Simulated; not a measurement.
# Calculated records

```xyz
12
Lattice="3.744 0.000 0.000 -1.872 3.242 0.000 0.000 0.000 39.657" Properties=species:S:1:pos:R:3 subject="4-layer 1T-ZnBr2 (AA) in a perpendicular field" method="plane-wave DFT, PBE-D3(BJ), built-in PAW (set soft_1); PAW set soft_1 (and 1 further level or step)" program="unnamed code" settings_of_one_run="cutoff 420 eV, 18×18×1 k-mesh, smearing width 0.02585 eV, 4 layers, stack 4-layer 1T-ZnBr2 (AA), PAW set soft 1" cost="6 runs, 6.9 min in all on 4 threads of Intel Xeon Platinum 8375C at 2.90GHz (Ice Lake), shared host (the runs of this entry)" notes="The program’s warnings: xc potential rough in thin density. Semilocal functionals give gaps that are too small, and excitons are not included. Spin-orbit coupling is left out." gap_without_field="3.26 eV" ionisation_energy_upper_face="6.96 eV" electron_affinity_upper_face="3.70 eV" equivalent_conductor_thickness_atoms_held="18.3 Å"
Br    1.872    1.081    9.000
Zn    0.000    0.000   10.492
Br    0.000    2.162   11.979
Br    1.872    1.081   15.232
Zn    0.000    0.000   16.719
Br    0.000    2.162   18.205
Br    1.872    1.081   21.452
Zn    0.000    0.000   22.939
Br    0.000    2.162   24.425
Br    1.872    1.081   27.678
Zn    0.000    0.000   29.165
Br    0.000    2.162   30.657
```

[Logs are printed without paths, hosts, clocks, repeated set-up lines and the standing remarks that a program may print on its own settings, such as how far it seeks lower states.]

[Hosts, paths, dates, database ids (printed as entryN), source tags and the programs' standing remarks are cut or masked in the printed files.]

[Maps of the electrostatic potential energy from the program leave out the sawtooth potential of an applied field or a dipole correction, so their vacuum need not be flat; planar profiles and work functions include it.]
